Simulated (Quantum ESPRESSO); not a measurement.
Computed results, one entry a study.

### KNa (Pm-3m): phonons by linear response

Symmetry: Pm-3m, No. 221, cubic system. Conventional cell: a = 4.564 Å, b = 4.564 Å, c = 4.564 Å, α = 90.00°, β = 90.00°, γ = 90.00°. Nearest to K lie 8 Na at 3.95 Å. Na has 8 K at 3.95 Å nearest. Farther neighbours are not listed.

```
CELL_PARAMETERS angstrom
4.56411 0.00000 0.00000
0.00000 4.56411 0.00000
0.00000 0.00000 4.56411
ATOMIC_POSITIONS crystal
K 0.00000 0.00000 0.00000
Na 0.50000 0.50000 0.50000
```

| Property | Result |
| --- | --- |
| method | DFT LDA, scalar-relativistic, plane waves, PseudoDojo norm-conserving pseudopotentials |
| program | Quantum ESPRESSO 7.5 |
| settings of one run | cutoff 88 Ry, 8×8×8 k-mesh, Methfessel-Paxton occupations, smearing width 0.02 Ry, response threshold 1.00e-18, 2×2×2 q-mesh |
| notes | The structure was built from a prototype and need not be the compound’s stable phase. These are harmonic frequencies at zero temperature: anharmonic shifts and linewidths and thermal expansion are left out. In a metal the frequencies hang on the k mesh and the smearing, most of all near Kohn anomalies. |
| space group after relaxation | Pm-3m |
| volume per atom | 47.5 Å³ |
| highest optical zone-centre mode (no LO-TO term) | 102.8 cm⁻¹ |
| q mesh | 2×2×2 |
| lowest mode on the q mesh (acoustic ones at the zone centre apart) | 19.3 cm⁻¹ |
| zero-point energy per atom | 13.2 meV |
| heat capacity at 300 K | 24.7 J/(mol atoms K) |
| vibrational entropy at 300 K | 54.2 J/(mol atoms K) |
| imaginary modes on the q mesh | none |

KNa (Pm-3m) is dynamically stable on the 2×2×2 mesh; its spectrum reaches 106 cm⁻¹. At the LDA level the optical modes of KNa (Pm-3m) at the zone centre lie at 103 cm⁻¹.

Wall times in the study that this comes from, which may hold more runs than are used here (LDA, KNa, 2 atoms), on shared hosts:

| program | run | k-mesh | cutoff | q-mesh | hardware | runs | wall time |
| --- | --- | --- | --- | --- | --- | --- | --- |
| Quantum ESPRESSO's pw.x | SCF | 4×4×4 | 88 Ry | – | 4 MPI ranks of Arm Neoverse V2 | 1 | 4.5 s |
| Quantum ESPRESSO's pw.x | cell relaxation | 8×8×8 | 106 Ry | – | 4 MPI ranks of Arm Neoverse V2 | 1 | 1.9 min |
| Quantum ESPRESSO's pw.x | SCF | 8×8×8 | 88 Ry | – | 4 MPI ranks of Arm Neoverse V2 | 1 | 16 s |
| Quantum ESPRESSO's ph.x | phonons by linear response | 8×8×8 | 88 Ry | 2×2×2 | 4 MPI ranks of Arm Neoverse V2 | 1 | 23 min |
| Quantum ESPRESSO's q2r.x | real-space force constants | 8×8×8 | 88 Ry | 2×2×2 | 1 thread of Arm Neoverse V2 | 1 | 0.45 s |
| Quantum ESPRESSO's matdyn.x | phonon dispersion | 8×8×8 | 88 Ry | 2×2×2 | 1 thread of Arm Neoverse V2 | 3 | 0.45 s each |
| Quantum ESPRESSO's matdyn.x | phonon density of states | 8×8×8 | 88 Ry | 2×2×2 | 1 thread of Arm Neoverse V2 | 1 | 1.2 s |
| Quantum ESPRESSO's dynmat.x | zone-centre modes, IR and Raman | 8×8×8 | 88 Ry | – | 1 thread of Arm Neoverse V2 | 2 | 0.45 s each |
| Quantum ESPRESSO's dynmat.x | zone-centre modes, IR and Raman (altered settings) | 8×8×8 | 88 Ry | – | 1 thread of Arm Neoverse V2 | 1 | 0.45 s |

Each time is that of one step. Some steps read the files of earlier runs, which need not all be listed here.

[Host names and launcher messages were left out of these logs when they were recorded.]

[Logs are printed without paths, hosts, clocks, repeated set-up lines and the standing remarks that a program may print on its own settings, such as how far it seeks lower states.]

[Hosts, paths, dates, database ids (printed as entryN), source tags and the programs' standing remarks are cut or masked in the printed files.]
